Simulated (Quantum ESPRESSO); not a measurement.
# Band extrema and thermoelectric coefficients of Si (3C polytype, cell built by hand), part 4 of 6

Aim: where do the bands of Si (3C polytype, cell built by hand) have their extrema, how heavy are electrons and holes, and what Seebeck coefficient follows?

Quantum ESPRESSO 7.5; DFT PBEsol, scalar-relativistic, plane waves, GBRV ultrasoft pseudopotentials.

So far, gap on the ground-state mesh (eV): step 2 (a first look on a coarse mesh) 0.594; step 3 (relaxation) 0.476. The relaxed cell has a = 5.432 Å (conventional setting).

**6. Bands along a path**

Eigenvalues along a path through the zone show the dispersion between the points of the mesh.

A path through the symmetry points, for the eye.

bands.in

```
&control
  verbosity = 'high'
   calculation = 'bands'
   prefix = 'x'
   outdir = './tmp'
   pseudo_dir = './pseudo'
/
&system
  nbnd = 12
   ibrav = 0
   nat = 2
   ntyp = 1
   ecutwfc = 40.0
   ecutrho = 240.0
   occupations = 'fixed'
/
&electrons
  diago_full_acc = .true.
  diago_thr_init = 1.0d-9
   conv_thr = 1.0d-12
   mixing_beta = 0.7
   electron_maxstep = 100
/
ATOMIC_SPECIES
 Si     28.0850  Si.upf
CELL_PARAMETERS angstrom
     0.000000000    2.716060256    2.716060256
     2.716060256    0.000000000    2.716060256
     2.716060256    2.716060256    0.000000000
ATOMIC_POSITIONS crystal
 Si     0.750000000   0.750000000   0.750000000
 Si     0.500000000   0.500000000   0.500000000
K_POINTS crystal
 50
   0.000000000  0.000000000  0.000000000 1
   0.062500000  0.000000000  0.062500000 1
   0.125000000  0.000000000  0.125000000 1
   0.187500000  0.000000000  0.187500000 1
   0.250000000  0.000000000  0.250000000 1
   0.312500000  0.000000000  0.312500000 1
   0.375000000  0.000000000  0.375000000 1
   0.437500000  0.000000000  0.437500000 1
      [... 42 more points cut here ...]
```

Run with:

```sh
$ OMP_NUM_THREADS=1 mpirun -n 4 pw.x -nk 4 -in bands.in > bands.out
```

What it wrote:

```text
[banner, memory and clock lines left out]
Program PWSCF v.7.5

     Atomic positions and unit cell read from directory:
     ./tmp/x.save/

     Message from routine setup:
     using ibrav=0 with symmetry is DISCOURAGED, use correct ibrav instead

     G-vector sticks info

     bravais-lattice index     =            0
     lattice parameter (alat)  =       7.2586  a.u.
     unit-cell volume          =     270.4237 (a.u.)^3
     number of atoms/cell      =            2
     number of atomic types    =            1
     number of electrons       =         8.00
     number of Kohn-Sham states=           12
     kinetic-energy cutoff     =      40.0000  Ry
     charge density cutoff     =     240.0000  Ry
     Exchange-correlation= SLA  PW   PSX  PSC
                           (   1   4  10   8   0   0   0)

     celldm(1)=   7.258607  celldm(2)=   0.000000  celldm(3)=   0.000000
     celldm(4)=   0.000000  celldm(5)=   0.000000  celldm(6)=   0.000000

     crystal axes: (cart. coord. in units of alat)
               a(1) = (   0.000000   0.707107   0.707107 )
               a(2) = (   0.707107   0.000000   0.707107 )
               a(3) = (   0.707107   0.707107   0.000000 )

     reciprocal axes: (cart. coord. in units 2 pi/alat)
               b(1) = ( -0.707107  0.707107  0.707107 )
               b(2) = (  0.707107 -0.707107  0.707107 )
               b(3) = (  0.707107  0.707107 -0.707107 )

     PseudoPot. # 1 for Si read from file:
     ./pseudo/Si.upf
     Pseudo is Ultrasoft + core correction, Zval =  4.0
     Using radial grid of  899 points,  6 beta functions with:
                l(1) =   0
                l(2) =   0
                l(3) =   1
                l(4) =   1
                l(5) =   2
                l(6) =   2
     Q(r) pseudized with  8 coefficients,  rinner =    0.900   0.900   0.900
                                                       0.900   0.900

     atomic species   valence    mass     pseudopotential
     Si                4.00    28.08500     Si( 1.00)

     48 Sym. Ops., with inversion, found (24 have fractional translation)

   Cartesian axes

     site n.     atom                  positions (alat units)
         1        Si     tau(   1) = (   1.0606602   1.0606602   1.0606602  )
         2        Si     tau(   2) = (   0.7071068   0.7071068   0.7071068  )

   Crystallographic axes

     site n.     atom                  positions (cryst. coord.)
         1        Si     tau(   1) = (  0.7500000  0.7500000  0.7500000  )
         2        Si     tau(   2) = (  0.5000000  0.5000000  0.5000000  )

     number of k points=    50
                       cart. coord. in units 2pi/alat
        k(    1) = (   0.0000000   0.0000000   0.0000000), wk =   0.0400000
        k(    2) = (   0.0000000   0.0883883   0.0000000), wk =   0.0400000
        k(    3) = (   0.0000000   0.1767767   0.0000000), wk =   0.0400000
        k(    4) = (  -0.0000000   0.2651650   0.0000000), wk =   0.0400000
        k(    5) = (   0.0000000   0.3535534   0.0000000), wk =   0.0400000
        k(    6) = (   0.0000000   0.4419417  -0.0000000), wk =   0.0400000
        [...]

                       cryst. coord.
        k(    1) = (   0.0000000   0.0000000   0.0000000), wk =   0.0400000
        k(    2) = (   0.0625000   0.0000000   0.0625000), wk =   0.0400000
        k(    3) = (   0.1250000   0.0000000   0.1250000), wk =   0.0400000
        k(    4) = (   0.1875000   0.0000000   0.1875000), wk =   0.0400000
        k(    5) = (   0.2500000   0.0000000   0.2500000), wk =   0.0400000
        k(    6) = (   0.3125000   0.0000000   0.3125000), wk =   0.0400000
        [...]

     Dense  grid:    16889 G-vectors     FFT dimensions: (  36,  36,  36)

     Smooth grid:     9305 G-vectors     FFT dimensions: (  32,  32,  32)

     Dynamical RAM for                 wfc:       0.21 MB

     Dynamical RAM for     wfc (w. buffer):       0.21 MB

     Dynamical RAM for           str. fact:       0.26 MB

     Dynamical RAM for           local pot:       0.00 MB

     Dynamical RAM for          nlocal pot:       0.63 MB

     Dynamical RAM for                qrad:       1.24 MB

     Dynamical RAM for          rho,v,vnew:       1.84 MB

     Dynamical RAM for           G-vectors:       1.04 MB

     Dynamical RAM for          h,s,v(r/c):       0.03 MB

     Dynamical RAM for          <psi|beta>:       0.01 MB

     Dynamical RAM for                 psi:       0.42 MB

     Dynamical RAM for                hpsi:       0.42 MB

     Dynamical RAM for                spsi:       0.42 MB

     Dynamical RAM for      wfcinit/wfcrot:       0.43 MB

     Dynamical RAM for           addusdens:      12.30 MB

     The potential is recalculated from file :
     ./tmp/x.save/charge-density

     Starting wfcs are    8 randomized atomic wfcs +    4 random wfcs

     Band Structure Calculation
     Davidson diagonalization with overlap

     Computing kpt #:     1  of    13 on this pool

     Computing kpt #:     2  of    13 on this pool

     Computing kpt #:     3  of    13 on this pool

     Computing kpt #:     4  of    13 on this pool

     Computing kpt #:     5  of    13 on this pool

     Computing kpt #:     6  of    13 on this pool

     Computing kpt #:     7  of    13 on this pool

     Computing kpt #:     8  of    13 on this pool

     Computing kpt #:     9  of    13 on this pool

     Computing kpt #:    10  of    13 on this pool

     Computing kpt #:    11  of    13 on this pool

     Computing kpt #:    12  of    13 on this pool

     Computing kpt #:    13  of    13 on this pool

     ethr =  1.00E-09,  avg # of iterations = 35.2

     End of band structure calculation

          k = 0.0000 0.0000 0.0000 (  1139 PWs)   bands (ev):

    -5.8430   6.1395   6.1395   6.1395   8.6600   8.6600   8.6600   9.4387
    13.8404  13.8404  13.8493  17.2412

          k = 0.0000 0.0884 0.0000 (  1183 PWs)   bands (ev):

    -5.7744   5.7157   5.8722   5.8722   8.4911   9.0109   9.0109   9.8427
    13.3363  13.9159  14.1528  17.3611

          k = 0.0000 0.1768 0.0000 (  1163 PWs)   bands (ev):

    -5.5694   4.7999   5.3224   5.3224   8.0856   9.8088   9.8088  10.4718
    12.5840  14.1423  14.9576  17.7182

          k =-0.0000 0.2652 0.0000 (  1170 PWs)   bands (ev):

    -5.2296   3.7315   4.7458   4.7458   7.6118  10.1163  10.7916  10.7916
    12.9647  14.5193  16.0797  18.2978

     [... levels at further points cut ...]
          k = 0.0000 0.7071 0.0000 (  1162 PWs)   bands (ev):

    -1.6877  -1.6877   3.2676   3.2676   6.7395   6.7395  16.1873  16.1873
    17.0733  17.0733  18.6304  18.6304

     XML data file, pseudopotentials, collected wavefunctions
```

The job ended after 3.7 s (4 MPI ranks of Intel Xeon at 2.70GHz, shared host; peak memory 0.08 GiB).

The electronic bands at the labelled points (eV, zero at the Fermi or highest occupied level of the dense run; v1 is the highest filled band, c1 the lowest empty one):

```
    point     v3     v2     v1    c1    c2     c3     c4
        Γ   0.00   0.00   0.00  2.52  2.52   2.52   3.30
  halfway  -3.52  -1.91  -1.91  1.04  3.03   5.72   5.72
        X  -7.83  -2.87  -2.87  0.60  0.60  10.05  10.05
  halfway  -7.68  -3.57  -2.76  0.73  1.76   9.00   9.38
        U  -7.24  -4.36  -2.44  1.10  4.05   7.42   7.95
jump to K  -7.24  -4.36  -2.44  1.10  4.05   7.42   7.95
  halfway  -4.21  -2.82  -0.74  2.91  3.78   4.06   5.61
        Γ   0.00   0.00   0.00  2.52  2.52   2.52   3.30
  halfway  -3.95  -0.77  -0.77  1.96  3.46   3.46   6.83
        L  -7.01  -1.20  -1.20  1.46  3.28   3.28   7.52
  halfway  -6.81  -3.49  -2.18  3.00  3.05   5.86   7.04
        W  -7.66  -3.90  -3.90  4.18  4.18   4.94   4.94
  halfway  -7.75  -3.46  -3.46  1.88  1.88   7.78   7.78
        X  -7.83  -2.87  -2.87  0.60  0.60  10.05  10.05
```

The electronic bands as a text plot (rows in eV, shown from -7.8 to 3.3 only):

```
    3.1 |++   ++                +++++ ++ +++     +++++++    +
    2.6 |+                    ++   ++++++++          +
    2.1 | +++   ++      +   ++             ++       +
    1.7 |    +         +   +                 +++++++         +
    1.2 |     ++  +      ++                                   +
    0.7 |       ++ ++++++                                      ++
    0.3 |         +++
   -0.2 |**                      **********
   -0.6 | ***                   *    *  *  **
   -1.1 |                     **   **        *******
   -1.6 |  ***              **           **       ****
   -2.0 |     **           *     ****               * *
   -2.5 |    *  ***     ***                            *
   -3.0 |          *****        ***        *         *  *      **
   -3.4 |     **       *      **                      *  *   **
   -3.9 |               *                   *          *  ***
   -4.4 |                *****  *                       **
   -4.8 |       **                           **
   -5.3 |                     **
   -5.7 |         *
   -6.2 |                   **                 *
   -6.7 |          **      *                    *    ***
   -7.1 |                 *                      ****   **
   -7.6 |            *****                                *******
         Γ           X  U|K            Γ         L        W     X
```

On this path the gap is indirect, 0.47 eV, with the valence top at Γ and the conduction bottom between Γ and X. The least direct gap is 2.52 eV.

**7. Locating the extrema**

An extremum need not lie on a mesh point. Small steps around each candidate give slope and curvature, and a Newton step moves towards the true extremum.

bands.in

```
&control
  verbosity = 'high'
   calculation = 'bands'
   prefix = 'x'
   outdir = './tmp'
   pseudo_dir = './pseudo'
/
&system
  nbnd = 12
   ibrav = 0
   nat = 2
   ntyp = 1
   ecutwfc = 40.0
   ecutrho = 240.0
   occupations = 'fixed'
/
&electrons
  diago_full_acc = .true.
  diago_thr_init = 1.0d-9
   conv_thr = 1.0d-12
   mixing_beta = 0.7
   electron_maxstep = 100
/
ATOMIC_SPECIES
 Si     28.0850  Si.upf
CELL_PARAMETERS angstrom
     0.000000000    2.716060256    2.716060256
     2.716060256    0.000000000    2.716060256
     2.716060256    2.716060256    0.000000000
ATOMIC_POSITIONS crystal
 Si     0.750000000   0.750000000   0.750000000
 Si     0.500000000   0.500000000   0.500000000
K_POINTS crystal
 19
   0.000000000  0.444444444  0.444444444 1
   0.000000000  0.468500706  0.468500706 1
   0.024056261  0.444444444  0.468500706 1
   0.024056261  0.468500706  0.444444444 1
   0.017010345  0.461454790  0.478465135 1
  -0.017010345  0.461454790  0.444444444 1
   0.017010345  0.478465135  0.461454790 1
  -0.017010345  0.444444444  0.461454790 1
   0.034020691  0.461454790  0.461454790 1
   0.000000000  0.427434099  0.461454790 1
   0.000000000  0.420388183  0.420388183 1
  -0.024056261  0.444444444  0.420388183 1
  -0.024056261  0.420388183  0.444444444 1
  -0.017010345  0.427434099  0.410423754 1
   0.017010345  0.427434099  0.444444444 1
  -0.017010345  0.410423754  0.427434099 1
   0.017010345  0.444444444  0.427434099 1
  -0.034020691  0.427434099  0.427434099 1
   0.000000000  0.461454790  0.427434099 1
```

What it wrote:

```text
[banner, memory and clock lines left out]
Program PWSCF v.7.5

     Atomic positions and unit cell read from directory:
     ./tmp/x.save/

     Message from routine setup:
     using ibrav=0 with symmetry is DISCOURAGED, use correct ibrav instead

     G-vector sticks info

     bravais-lattice index     =            0
     lattice parameter (alat)  =       7.2586  a.u.
     unit-cell volume          =     270.4237 (a.u.)^3
     number of atoms/cell      =            2
     number of atomic types    =            1
     number of electrons       =         8.00
     number of Kohn-Sham states=           12
     kinetic-energy cutoff     =      40.0000  Ry
     charge density cutoff     =     240.0000  Ry
     Exchange-correlation= SLA  PW   PSX  PSC
                           (   1   4  10   8   0   0   0)

     celldm(1)=   7.258607  celldm(2)=   0.000000  celldm(3)=   0.000000
     celldm(4)=   0.000000  celldm(5)=   0.000000  celldm(6)=   0.000000

     crystal axes: (cart. coord. in units of alat)
               a(1) = (   0.000000   0.707107   0.707107 )
               a(2) = (   0.707107   0.000000   0.707107 )
               a(3) = (   0.707107   0.707107   0.000000 )

     reciprocal axes: (cart. coord. in units 2 pi/alat)
               b(1) = ( -0.707107  0.707107  0.707107 )
               b(2) = (  0.707107 -0.707107  0.707107 )
               b(3) = (  0.707107  0.707107 -0.707107 )

     PseudoPot. # 1 for Si read from file:
     ./pseudo/Si.upf
     Pseudo is Ultrasoft + core correction, Zval =  4.0
     Using radial grid of  899 points,  6 beta functions with:
                l(1) =   0
                l(2) =   0
                l(3) =   1
                l(4) =   1
                l(5) =   2
                l(6) =   2
     Q(r) pseudized with  8 coefficients,  rinner =    0.900   0.900   0.900
                                                       0.900   0.900

     atomic species   valence    mass     pseudopotential
     Si                4.00    28.08500     Si( 1.00)

     48 Sym. Ops., with inversion, found (24 have fractional translation)

   Cartesian axes

     site n.     atom                  positions (alat units)
         1        Si     tau(   1) = (   1.0606602   1.0606602   1.0606602  )
         2        Si     tau(   2) = (   0.7071068   0.7071068   0.7071068  )

   Crystallographic axes

     site n.     atom                  positions (cryst. coord.)
         1        Si     tau(   1) = (  0.7500000  0.7500000  0.7500000  )
         2        Si     tau(   2) = (  0.5000000  0.5000000  0.5000000  )

     number of k points=    19
                       cart. coord. in units 2pi/alat
        k(    1) = (   0.6285394   0.0000000  -0.0000000), wk =   0.1052632
        k(    2) = (   0.6625601  -0.0000000   0.0000000), wk =   0.1052632
        k(    3) = (   0.6285394   0.0340207  -0.0000000), wk =   0.1052632
        k(    4) = (   0.6285394  -0.0000000   0.0340207), wk =   0.1052632
        k(    5) = (   0.6525956   0.0240563   0.0000000), wk =   0.1052632
        k(    6) = (   0.6525956  -0.0240563   0.0000000), wk =   0.1052632
        [...]

                       cryst. coord.
        k(    1) = (   0.0000000   0.4444444   0.4444444), wk =   0.1052632
        k(    2) = (  -0.0000000   0.4685007   0.4685007), wk =   0.1052632
        k(    3) = (   0.0240563   0.4444444   0.4685007), wk =   0.1052632
        k(    4) = (   0.0240563   0.4685007   0.4444444), wk =   0.1052632
        k(    5) = (   0.0170103   0.4614548   0.4784651), wk =   0.1052632
        k(    6) = (  -0.0170103   0.4614548   0.4444444), wk =   0.1052632
        [...]

     Dense  grid:    16889 G-vectors     FFT dimensions: (  36,  36,  36)

     Smooth grid:     9305 G-vectors     FFT dimensions: (  32,  32,  32)

     Dynamical RAM for                 wfc:       0.21 MB

     Dynamical RAM for     wfc (w. buffer):       0.21 MB

     Dynamical RAM for           str. fact:       0.26 MB

     Dynamical RAM for           local pot:       0.00 MB

     Dynamical RAM for          nlocal pot:       0.63 MB

     Dynamical RAM for                qrad:       1.24 MB

     Dynamical RAM for          rho,v,vnew:       1.84 MB

     Dynamical RAM for           G-vectors:       1.04 MB

     Dynamical RAM for          h,s,v(r/c):       0.03 MB

     Dynamical RAM for          <psi|beta>:       0.01 MB

     Dynamical RAM for                 psi:       0.42 MB

     Dynamical RAM for                hpsi:       0.42 MB

     Dynamical RAM for                spsi:       0.42 MB

     Dynamical RAM for      wfcinit/wfcrot:       0.43 MB

     Dynamical RAM for           addusdens:      12.30 MB

     The potential is recalculated from file :
     ./tmp/x.save/charge-density

     Starting wfcs are    8 randomized atomic wfcs +    4 random wfcs

     Band Structure Calculation
     Davidson diagonalization with overlap

     Computing kpt #:     1  of     5 on this pool

     Computing kpt #:     2  of     5 on this pool

     Computing kpt #:     3  of     5 on this pool

     Computing kpt #:     4  of     5 on this pool

     Computing kpt #:     5  of     5 on this pool

     ethr =  1.00E-09,  avg # of iterations = 35.7

     End of band structure calculation

          k = 0.6285 0.0000-0.0000 (  1154 PWs)   bands (ev):

    -2.5156  -0.7956   3.3165   3.3165   6.6155   7.0105  15.4348  15.4348
    17.6334  17.8411  17.8411  18.1442

          k = 0.6626-0.0000 0.0000 (  1162 PWs)   bands (ev):

    -2.1658  -1.1890   3.2833   3.2833   6.6518   6.8745  15.8579  15.8579
    17.4084  17.4084  18.0513  18.5709

          k = 0.6285 0.0340-0.0000 (  1154 PWs)   bands (ev):

    -2.5097  -0.7958   3.2790   3.2920   6.6762   7.0637  15.2577  15.4338
    17.6056  17.7103  17.7900  18.3021

          k = 0.6285-0.0000 0.0340 (  1154 PWs)   bands (ev):

    -2.5097  -0.7958   3.2790   3.2920   6.6762   7.0637  15.2577  15.4338
    17.6056  17.7103  17.7900  18.3021

     [... levels at further points cut ...]
          k = 0.6285-0.0241 0.0241 (  1154 PWs)   bands (ev):

    -2.5098  -0.7958   3.2476   3.3246   6.6701   7.0688  15.3343  15.3516
    17.6751  17.6958  17.7547  18.2732

     XML data file, pseudopotentials, collected wavefunctions
```

It took 2.7 s on 4 MPI ranks; peak memory 0.08 GiB.

**8. Locating the extrema**

bands.in

```
&control
  verbosity = 'high'
   calculation = 'bands'
   prefix = 'x'
   outdir = './tmp'
   pseudo_dir = './pseudo'
/
&system
  nbnd = 12
   ibrav = 0
   nat = 2
   ntyp = 1
   ecutwfc = 40.0
   ecutrho = 240.0
   occupations = 'fixed'
/
&electrons
  diago_full_acc = .true.
  diago_thr_init = 1.0d-9
   conv_thr = 1.0d-12
   mixing_beta = 0.7
   electron_maxstep = 100
/
ATOMIC_SPECIES
 Si     28.0850  Si.upf
CELL_PARAMETERS angstrom
     0.000000000    2.716060256    2.716060256
     2.716060256    0.000000000    2.716060256
     2.716060256    2.716060256    0.000000000
ATOMIC_POSITIONS crystal
 Si     0.750000000   0.750000000   0.750000000
 Si     0.500000000   0.500000000   0.500000000
K_POINTS crystal
 19
   0.000000000  0.425271626  0.425271626 1
   0.000000000  0.433290379  0.433290379 1
   0.008018754  0.425271626  0.433290379 1
   0.008018754  0.433290379  0.425271626 1
   0.005670115  0.430941741  0.436611856 1
  -0.005670115  0.430941741  0.425271626 1
   0.005670115  0.436611856  0.430941741 1
  -0.005670115  0.425271626  0.430941741 1
   0.011340230  0.430941741  0.430941741 1
   0.000000000  0.419601511  0.430941741 1
   0.000000000  0.417252872  0.417252872 1
  -0.008018754  0.425271626  0.417252872 1
  -0.008018754  0.417252872  0.425271626 1
  -0.005670115  0.419601511  0.413931395 1
   0.005670115  0.419601511  0.425271626 1
  -0.005670115  0.413931395  0.419601511 1
   0.005670115  0.425271626  0.419601511 1
  -0.011340230  0.419601511  0.419601511 1
   0.000000000  0.430941741  0.419601511 1
```

What it wrote:

```text
[banner, memory and clock lines left out]
Program PWSCF v.7.5

     Atomic positions and unit cell read from directory:
     ./tmp/x.save/

     Message from routine setup:
     using ibrav=0 with symmetry is DISCOURAGED, use correct ibrav instead

     G-vector sticks info

     bravais-lattice index     =            0
     lattice parameter (alat)  =       7.2586  a.u.
     unit-cell volume          =     270.4237 (a.u.)^3
     number of atoms/cell      =            2
     number of atomic types    =            1
     number of electrons       =         8.00
[...]
17.4468  17.9369  18.0515  18.0515

          k = 0.6014 0.0113 0.0000 (  1152 PWs)   bands (ev):

    -2.7834  -0.4755   3.3516   3.3535   6.6120   7.1456  15.0584  15.0789
    17.3256  17.7900  18.1726  18.2091

          k = 0.6014 0.0000 0.0113 (  1152 PWs)   bands (ev):

    -2.7834  -0.4755   3.3516   3.3535   6.6120   7.1456  15.0584  15.0789
    17.3256  17.7900  18.1726  18.2091

     [... levels at further points cut ...]
          k = 0.6014-0.0080 0.0080 (  1152 PWs)   bands (ev):

    -2.7834  -0.4755   3.3483   3.3569   6.6120   7.1456  15.0680  15.0692
    17.3259  17.7896  18.1893  18.1924

     XML data file, pseudopotentials, collected wavefunctions
```

The job ended after 2.6 s (4 MPI ranks; peak memory 0.08 GiB; 8.9 s of CPU time).

(Continued in part 5 of 6.)

[Launcher and loader lines and one remark on files are left out of these logs.]

[Logs are printed without paths, hosts, clocks, repeated set-up lines and the standing remarks that a program may print on its own settings, such as how far it seeks lower states.]

[Hosts, paths, dates, database ids (printed as entryN), source tags and the programs' standing remarks are cut or masked in the printed files.]
